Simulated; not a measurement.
# Changed inputs in constrained RPA: IrO2 (1T sheet)

Wanted: the sensitivity and cost of U and J for IrO2 (1T sheet).

Program: an electronic-structure code. Level of theory: constrained RPA on PBE, plane waves, PAW. Results are calculated unless marked as measured.

## 1. Starting point

The cell holds 3 atoms: 1 Ir and 2 O. Cell: a = 3.148 Å, b = 3.148 Å, c = 28.793 Å, α = 90.0°, β = 90.0°, γ = 120.0°. Vacuum lies along c.

The structure was relaxed with PBE. The structure was generated from a model, not taken from a measurement. The runs that relaxed it are not among those shown. The program's search for lower electronic states was switched off, so nothing shows that the state found is the lowest. Spin-orbit coupling is left out unless a step names it. The default PAW set here is soft_2. Its files were made with PBE. The Coulomb interaction is cut off across the vacuum.

## 2. Base: Ir t2g, bands v3 to v1, 6×6×1 mesh, medium accuracy

Constrained RPA screens the interaction with every transition except those inside the target bands, which a later many-body model would treat itself.

The input, input.yaml:

```yaml
crystal:
  lattice:
    - [0.0, 2.22592547, 2.22592547]
    - [2.22592547, -2.22592547, 0.0]
    - [16.6235821, 16.6235821, -16.6235821]
  atoms:
    - { symbol: Ir, position: [0.0, 0.0, 0.3211981356] }
    - { symbol: O, position: [0.3333333333, 0.6666666667, 0.3521343322] }
    - { symbol: O, position: [0.6666666667, 0.3333333333, 0.2902619389] }
  periodic: [true, true, false]
kpoints:
  mp_grid: { grid: [12, 12, 1] }
hamiltonian:
  xc: pbe
scf:
  occupations: { method: gaussian, width: 0.08 }
  n_extra_bands: 19
  max_iter: 150
  lower_state_search: "off"
output:
  crpa:
    kmesh: [6, 6, 1]
    target_bands: [v3, v1]
    projections: [{ species: Ir, l: d, shell: 5, orbitals: [dxz, dyz, dxy] }]
  local_orbitals:
    kmesh: [12, 12, 1]
    orbitals: [{ species: Ir, l: d, shell: 5, orbitals: [dxz, dyz, dxy] }]
    window: { bands: [v3, v1] }
    seedname: lo
```

The run is started by

```sh
$ dft run input.yaml --threads 4 --pin off --max-ram 14745MiB --backend cpu --events-out ev --progress --plain --runs-dir out
```

Numbers of over 12 decimals in the logs are rounded to 6 here.

The log of the run:

```text
scf.n_extra_bands = 19 over 15 filled bands (N_el = 29.0): the run solves 34 bands
Engine: dft, aarch64-unknown-linux-gnu
Pseudopotentials: kind: paw
Pseudopotential: Ir, paw, valence charge 17, recommended cutoff 420 eV (normal), Ir.paw
Pseudopotential: O, paw, valence charge 6, recommended cutoff 420 eV (normal), O.paw
Functional definition: PBE
  parameter kappa = 0.804
  parameter beta = 0.066725
  exchange = pbe_x(kappa = kappa, mu = beta*pi^2/3)
  correlation = pbe_c(beta = beta)
Crystal: 3 atoms, lattice volume = 247.097 Å³
Basis set: ecut = 420 eV, 4789 PW (Γ)
Bands: 34, of which v1, the nominal top of the filled ones, is band 15 counted from 1 (14 counted from 0)
Symmetry: 12 space group operations
Space group: P-3m1 (ITA 164), of the structure as read, at distance tolerance 6.3e-5 Å
k-points: 19 of 144
Non-local potential: Ir, projectors of the file, l = 0: 3, l = 1: 2, l = 2: 2, l = 3: 1
Non-local potential: O, projectors of the file, l = 0: 2, l = 1: 2, l = 2: 1
PAW form: soft (Blöchl's): semilocal exchange-correlation on the pseudo side does not see the compensation charge
PAW one-centre angular grid: Ir, 590 points (default); XC on 64 Gauss nodes
PAW one-centre angular grid: O, 110 points (default); XC on 64 Gauss nodes
Initial density: superposition of atomic densities (neutral atoms: chi_scale 0, normalization atom), corrected by the library's trained network
Initial wavefunctions: pseudopotential atomic-orbital guess
Functional: x = pbe(κ = 0.804, μ = 0.219515), c = pbe(β = 0.066725)
SCF iter   1: F=—  HF=-13066.900538 eV  |F-HF|=—  |Δ(HF+E_count)|=         —  Δρ=2.46e-3  dr2=9.85e-3  ethr=1.77e-3  ⟨swp⟩=10.4  Hψ=4506  notcnv=0  defer=164
preconditioner: auto → LDOS  [metal: Δε(μ)=0.048 eV  Ē_g=17.188 eV  σ=0.080 eV  W_gap=0.31  n_scr=16 (ndim 8)  ℏωp=10.8 eV  f_vac=0.837  D(μ)=3.72/eV (n_scr^D=14)  β→1.0]
SCF iter   2: F=—  HF=-13066.901871 eV  |F-HF|=—  |Δ(HF+E_count)|=   1.33e-3  Δρ=7.09e-4  dr2=4.83e-4  ethr=3.40e-5  ⟨swp⟩=3.4  Hψ=1419  notcnv=0  defer=263
SCF iter   3: F=—  HF=-13066.902224 eV  |F-HF|=—  |Δ(HF+E_count)|=   3.53e-4  Δρ=1.99e-4  dr2=7.33e-5  ethr=1.66e-6  ⟨swp⟩=3.9  Hψ=1053  notcnv=0  defer=263
SCF iter   4: F=—  HF=-13066.902210 eV  |F-HF|=—  |Δ(HF+E_count)|=   1.35e-5  Δρ=5.74e-5  dr2=5.01e-6  ethr=2.53e-7  ⟨swp⟩=2.9  Hψ=931  notcnv=0  defer=263
SCF iter   5: F=—  HF=-13066.902212 eV  |F-HF|=—  |Δ(HF+E_count)|=   1.84e-6  Δρ=1.16e-5  dr2=3.77e-7  ethr=1.73e-8  ⟨swp⟩=3.8  Hψ=940  notcnv=0  defer=263
SCF iter   6: F=-13066.902212 eV  HF=-13066.902212 eV  |F-HF|=6.06e-9  |Δ(HF+E_count)|=   2.49e-7  Δρ=2.05e-6  dr2=1.72e-8  ethr=3.45e-10  ⟨swp⟩=27.4  Hψ=7258  notcnv=0
SCF 1 converged in 6 iterations: F = -13066.902212 eV  dr2 = 1.72e-8
[...]
NSCF: frozen V_eff on 22 k-points
NSCF: frozen V_eff on 7 k-points
[...]
cRPA screening: q 1/36
cRPA screening: q 2/36
cRPA screening: q 8/36 (q-point 3)
cRPA screening: q 14/36 (q-point 4)
cRPA screening: q 17/36 (q-point 8)
cRPA screening: q 23/36 (q-point 9)
cRPA screening: q 35/36 (q-point 15)
SCF converged after 6 iterations
Free energy (F): -13066.902212 eV
Harris-Foulkes:  -13066.902212 eV  (|F-HF|=6.06e-9)
Internal energy: -13066.889723 eV  (E = F + TS)
E sigma→0 (E₀):  -13066.895968 eV
Entropy (-TS):   -0.012489 eV (-4.163 meV/atom)
Fermi energy:    -6.331986 eV
--- Per-component energies (eV) ---
  E_band       = -810.145705
  E_kinetic    = 968.471204
  E_local      = -58420.754313  (includes V_loc(G=0)·N_el)
  E_nonlocal   = 169.649392
  E_hartree    = 28629.121786
  E_xc         = -412.110154
  E_vxc        = -483.791590  (∫ρ·V_xc dr)
  E_paw        = -9538.645410  (= ΣΔE_a)
  E_vpaw       = -301.987319  (= ΣTr[D̂ρ^β])
  E_aug_tail   = 0.004938  (compensation charges beyond the density's cutoff)
  E_ewald      = 25537.372834
  E_smearing   = -0.012489  (= −TS)
  E_closure    = 0.000000  (closes the sum)
  Σ components = -13066.902212   (vs F -13066.902212, Δ=0.00e0)
--- Band table (eV; the first three rows and the last of 19) ---
  k-point 0: bands = [... 11 lower, -9.2520, -8.2535, -8.2535, -5.8350, -1.9310, -1.9310, -1.6618, -0.5280, ... 15 higher]
  k-point 1: bands = [... 11 lower, -9.2570, -7.9057, -7.8943, -5.8002, -2.2695, -2.0175, -1.4374, -0.3430, ... 15 higher]
  k-point 2: bands = [... 11 lower, -9.1235, -7.4634, -7.3944, -5.8315, -2.9466, -2.2217, -0.8028, 0.0882, ... 15 higher]
  k-point 18: bands = [... 11 lower, -9.8820, -8.0471, -6.3758, -6.3758, -3.4124, -3.4124, 4.0603, 4.1759, ... 15 higher]
  the weakly bound empty levels are not read free of the cell's end (no_gap_told)
--- cRPA (band scheme, projected local orbitals): target bands 13..15 (1-based), 3 Wannier function(s), 6×6×1 mesh, 30 bands' worth read of 35 solved, ecut_chi 136.0 eV, v(q+G=0) probe_charge, pair densities all_electron ---
  χ-basis size per q: N_G = 817..927
  window electrons = 5.0000, filled by tetrahedron_uncorrected; constrained ε̄⁻¹(q = 0, 0) head = 0.691319; min gauge Gram eig = 0.4617
  Kanamori averages over each shell's own Wannier functions (sites counted from 0, functions from 1):
    Site 0, 5D, 3 of 5 d orbitals (Wannier functions 1, 2, 3; wannier90's mr 2, 3, 5):
      screened: U = 3.7653 eV, U' = 3.1180 eV, J = 0.2851 eV
      screened, to within: U = 1.3e-2 eV, U' = 1.3e-2 eV, J = 7.3e-4 eV
      bare: V = 11.5975 eV, V' = 10.6357 eV, J = 0.4162 eV
  Hermiticity witness max|P − P†| over intra, direct and exchange elements: 6.22e-15 eV (screened), 2.77e-17 eV (bare)
  Reality witness max|Im| over intra, direct and exchange elements: 1.04e-16 eV (screened), 1.59e-17 eV (bare)
```

Run time: 57 s. Hardware: 4 threads of Arm Neoverse V1, shared host; peak memory 1.4 GiB.

The column dr2 measures how far the density is from self-consistency, as an energy; F and HF (Harris–Foulkes) agree once it is small.

Numbers from this step:

```yaml
u: 3.765 eV
u_prime_inter_orbital: 3.118 eV
j: 0.2851 eV
bare_v: 11.60 eV
bare_j: 0.4162 eV
stated_bound_on_u: 0.01261 eV
u_over_bare_v: 0.3247
electrons_in_the_window: 5.000
head_of_the_constrained_inverse_dielectric_matrix: 0.6913
least_eigenvalue_of_the_projection_s_overlap: 0.4617
target_functions: 3
bands_in_the_sums: 30
r_m_s_miss_of_the_model_bands: 0.002889 eV
width_of_the_target_bands: 2.461 eV
weight_of_the_projected_orbitals_in_the_window: 0.7529
```

On the Ir t2g shell, screening brings the on-site interaction from 11.6 eV down to U = 3.77 eV.

## 3. Changed: 9×9×1 mesh

Changes to input.yaml since step 2:

```diff
@@ -21,9 +21,4 @@
   crpa:
-    kmesh: [6, 6, 1]
+    kmesh: [9, 9, 1]
     target_bands: [v3, v1]
     projections: [{ species: Ir, l: d, shell: 5, orbitals: [dxz, dyz, dxy] }]
-  local_orbitals:
-    kmesh: [12, 12, 1]
-    orbitals: [{ species: Ir, l: d, shell: 5, orbitals: [dxz, dyz, dxy] }]
-    window: { bands: [v3, v1] }
-    seedname: lo
```

The log of the run:

```text
[...]
Crystal: 3 atoms, lattice volume = 247.097 Å³
Basis set: ecut = 420 eV, 4789 PW (Γ)
Bands: 34, of which v1, the nominal top of the filled ones, is band 15 counted from 1 (14 counted from 0)
Symmetry: 12 space group operations
[...]
k-points: 19 of 144
[...]
SCF iter   1: F=—  HF=-13066.900538 eV  |F-HF|=—  |Δ(HF+E_count)|=         —  Δρ=2.46e-3  dr2=9.85e-3  ethr=1.77e-3  ⟨swp⟩=10.4  Hψ=4506  notcnv=0  defer=164
[...]
SCF iter   6: F=-13066.902212 eV  HF=-13066.902212 eV  |F-HF|=6.06e-9  |Δ(HF+E_count)|=   2.49e-7  Δρ=2.05e-6  dr2=1.72e-8  ethr=3.45e-10  ⟨swp⟩=27.4  Hψ=7258  notcnv=0
SCF 1 converged in 6 iterations: F = -13066.902212 eV  dr2 = 1.72e-8
[...]
NSCF: frozen V_eff on 12 k-points
[...]
cRPA screening: q 1/81
cRPA screening: q 2/81
cRPA screening: q 8/81 (q-point 3)
cRPA screening: q 14/81 (q-point 4)
cRPA screening: q 20/81 (q-point 5)
[...]
Internal energy: -13066.889723 eV  (E = F + TS)
E sigma→0 (E₀):  -13066.895968 eV
Entropy (-TS):   -0.012489 eV (-4.163 meV/atom)
Fermi energy:    -6.331986 eV
[...]
--- Band table (eV; the first three rows and the last of 19) ---
  k-point 0: bands = [... 11 lower, -9.2520, -8.2535, -8.2535, -5.8350, -1.9310, -1.9310, -1.6618, -0.5280, ... 15 higher]
  k-point 1: bands = [... 11 lower, -9.2570, -7.9057, -7.8943, -5.8002, -2.2695, -2.0175, -1.4374, -0.3430, ... 15 higher]
  k-point 2: bands = [... 11 lower, -9.1235, -7.4634, -7.3944, -5.8315, -2.9466, -2.2217, -0.8028, 0.0882, ... 15 higher]
  k-point 18: bands = [... 11 lower, -9.8820, -8.0471, -6.3758, -6.3758, -3.4124, -3.4124, 4.0603, 4.1759, ... 15 higher]
  the weakly bound empty levels are not read free of the cell's end (no_gap_told)
[...]
χ-basis size per q: N_G = 817..927
[...]
Site 0, 5D, 3 of 5 d orbitals (Wannier functions 1, 2, 3; wannier90's mr 2, 3, 5):
      screened: U = 3.7783 eV, U' = 3.1325 eV, J = 0.2843 eV
      screened, to within: U = 1.4e-2 eV, U' = 1.4e-2 eV, J = 7.0e-4 eV
      bare: V = 11.5524 eV, V' = 10.5927 eV, J = 0.4149 eV
[...]
[key lines of the parts left out:]
SCF converged after 6 iterations
Free energy (F): -13066.902212 eV
```

Run time: 2.3 min. Hardware: 4 threads; peak memory 1.6 GiB.

This step gave:

```yaml
u: 3.778 eV
u_prime_inter_orbital: 3.132 eV
j: 0.2843 eV
bare_v: 11.55 eV
bare_j: 0.4149 eV
stated_bound_on_u: 0.01336 eV
u_over_bare_v: 0.3271
electrons_in_the_window: 5
head_of_the_constrained_inverse_dielectric_matrix: 0.7101
least_eigenvalue_of_the_projection_s_overlap: 0.4615
target_functions: 3
bands_in_the_sums: 30
width_of_the_target_bands: 2.461 eV
weight_of_the_projected_orbitals_in_the_window: 0.7529
```

On the Ir t2g shell, screening brings the on-site interaction from 11.6 eV down to U = 3.78 eV.

## 4. Changed: 3×3×1 mesh

Changes to input.yaml since step 3:

```diff
@@ -21,3 +21,3 @@
   crpa:
-    kmesh: [9, 9, 1]
+    kmesh: [3, 3, 1]
     target_bands: [v3, v1]
```

The log of the run:

```text
[...]
Crystal: 3 atoms, lattice volume = 247.097 Å³
Basis set: ecut = 420 eV, 4789 PW (Γ)
Bands: 34, of which v1, the nominal top of the filled ones, is band 15 counted from 1 (14 counted from 0)
Symmetry: 12 space group operations
[...]
k-points: 19 of 144
[...]
the weakly bound empty levels are not read free of the cell's end (no_gap_told)
[...]
χ-basis size per q: N_G = 817..927
[...]
Site 0, 5D, 3 of 5 d orbitals (Wannier functions 1, 2, 3; wannier90's mr 2, 3, 5):
      screened: U = 3.6490 eV, U' = 3.0050 eV, J = 0.2818 eV
      screened, to within: U = 1.1e-2 eV, U' = 1.1e-2 eV, J = 7.9e-4 eV
      bare: V = 11.7443 eV, V' = 10.7856 eV, J = 0.4172 eV
[...]
[key lines of the parts left out:]
SCF converged after 6 iterations
Free energy (F): -13066.902212 eV
Fermi energy:    -6.331986 eV
```

The job ended after 17 s (4 threads; peak memory 1.3 GiB; 64 s of CPU time).

This step gave:

```
U                                                 : 3.649 eV
U prime (inter-orbital)                           : 3.005 eV
J                                                 : 0.2818 eV
bare V                                            : 11.74 eV
bare J                                            : 0.4172 eV
stated bound on U                                 : 0.01037 eV
U over bare V                                     : 0.3107
electrons in the window                           : 5.000
head of the constrained inverse dielectric matrix : 0.6539
least eigenvalue of the projection's overlap      : 0.4659
target functions                                  : 3
bands in the sums                                 : 30
width of the target bands                         : 2.461 eV
weight of the projected orbitals in the window    : 0.7529
```

On the Ir t2g shell, screening brings the on-site interaction from 11.7 eV down to U = 3.65 eV.

## 5. Changed: accuracy high

Changes to input.yaml since step 4:

```diff
@@ -21,4 +21,5 @@
   crpa:
-    kmesh: [3, 3, 1]
+    kmesh: [6, 6, 1]
     target_bands: [v3, v1]
     projections: [{ species: Ir, l: d, shell: 5, orbitals: [dxz, dyz, dxy] }]
+    accuracy: high
```

The log of the run:

```text
[...]
Crystal: 3 atoms, lattice volume = 247.097 Å³
Basis set: ecut = 420 eV, 4789 PW (Γ)
Bands: 34, of which v1, the nominal top of the filled ones, is band 15 counted from 1 (14 counted from 0)
Symmetry: 12 space group operations
[...]
k-points: 19 of 144
[...]
the weakly bound empty levels are not read free of the cell's end (no_gap_told)
[...]
χ-basis size per q: N_G = 817..927
[...]
Site 0, 5D, 3 of 5 d orbitals (Wannier functions 1, 2, 3; wannier90's mr 2, 3, 5):
      screened: U = 3.7681 eV, U' = 3.1206 eV, J = 0.2852 eV
      screened, to within: U = 9.2e-4 eV, U' = 9.2e-4 eV, J = 4.9e-5 eV
      bare: V = 11.5975 eV, V' = 10.6357 eV, J = 0.4162 eV
[...]
[key lines of the parts left out:]
SCF converged after 6 iterations
Free energy (F): -13066.902212 eV
Fermi energy:    -6.331986 eV
```

Wall time 85 s (4 threads); peak memory 1.5 GiB.

This step gave:

```
U                                                 : 3.768 eV
U prime (inter-orbital)                           : 3.121 eV
J                                                 : 0.2852 eV
bare V                                            : 11.60 eV
bare J                                            : 0.4162 eV
stated bound on U                                 : 9.14e-4 eV
U over bare V                                     : 0.3249
electrons in the window                           : 5.000
head of the constrained inverse dielectric matrix : 0.6913
least eigenvalue of the projection's overlap      : 0.4617
target functions                                  : 3
bands in the sums                                 : 30
width of the target bands                         : 2.461 eV
weight of the projected orbitals in the window    : 0.7529
```

On the Ir t2g shell, screening brings the on-site interaction from 11.6 eV down to U = 3.77 eV.

## 6. Changed: accuracy low

Changes to input.yaml since step 5:

```diff
@@ -24,2 +24,2 @@
     projections: [{ species: Ir, l: d, shell: 5, orbitals: [dxz, dyz, dxy] }]
-    accuracy: high
+    accuracy: low
```

The log of the run:

```text
[...]
Crystal: 3 atoms, lattice volume = 247.097 Å³
Basis set: ecut = 420 eV, 4789 PW (Γ)
Bands: 34, of which v1, the nominal top of the filled ones, is band 15 counted from 1 (14 counted from 0)
Symmetry: 12 space group operations
[...]
k-points: 19 of 144
[...]
the weakly bound empty levels are not read free of the cell's end (no_gap_told)
[...]
χ-basis size per q: N_G = 817..927
[...]
Site 0, 5D, 3 of 5 d orbitals (Wannier functions 1, 2, 3; wannier90's mr 2, 3, 5):
      screened: U = 3.7234 eV, U' = 3.0814 eV, J = 0.2829 eV
      screened, to within: U = 1.5e-1 eV, U' = 1.5e-1 eV, J = 7.4e-3 eV
      bare: V = 11.5975 eV, V' = 10.6357 eV, J = 0.4162 eV
[...]
[key lines of the parts left out:]
SCF converged after 6 iterations
Free energy (F): -13066.902212 eV
Fermi energy:    -6.331986 eV
```

It took 35 s on 4 threads; peak memory 1.4 GiB.

This step gave:

- U: 3.723 eV
- U prime (inter-orbital): 3.081 eV
- J: 0.2829 eV
- bare V: 11.60 eV
- bare J: 0.4162 eV
- stated bound on U: 0.1410 eV
- U over bare V: 0.3211
- electrons in the window: 5.000
- head of the constrained inverse dielectric matrix: 0.6913
- least eigenvalue of the projection's overlap: 0.4617
- target functions: 3
- bands in the sums: 30
- width of the target bands: 2.461 eV
- weight of the projected orbitals in the window: 0.7529

On the Ir t2g shell, screening brings the on-site interaction from 11.6 eV down to U = 3.72 eV.

## 7. Changed: spin-orbit coupling, which the program doesn't serve

This step: constrained RPA on PBE with spin-orbit coupling, plane waves, PAW.

Changes to input.yaml since step 6:

```diff
@@ -19,2 +19,5 @@
   lower_state_search: "off"
+magnetization:
+  noncollinear: true
+  spin_orbit: true
 output:
@@ -24,2 +27 @@
     projections: [{ species: Ir, l: d, shell: 5, orbitals: [dxz, dyz, dxy] }]
-    accuracy: low
```

The log of the run:

```text
Error: output.crpa with magnetization.noncollinear: true — the cRPA pipeline runs scalar-band solve channels only (unpolarised or collinear) — spinor oscillator elements are not implemented; use a collinear or unpolarised deck, or drop the output.crpa: request
```

The job ended after 0.03 s (4 threads; peak memory 0.034 GiB).

The program refused the input before any cycle.

The program's message: “Error: output.crpa with magnetization.noncollinear: true — the cRPA pipeline runs scalar-band solve channels only (unpolarised or collinear) — spinor oscillator elements are not implemented; use a col …”

The fault put into this input: spin-orbit coupling, which the program doesn't serve.

(Continued in part 2 of 2.)

[Paths, hosts, dates, memory and timing lines, banners, echoed tables and standing remarks are left out of the program output.]

[Logs are printed without paths, hosts, clocks, repeated set-up lines and the standing remarks that a program may print on its own settings, such as how far it seeks lower states.]

[Runs of the session that timed out or met a known fault of the program may be left out.]

[Hosts, paths, dates, database ids (printed as entryN), source tags and the programs' standing remarks are cut or masked in the printed files.]
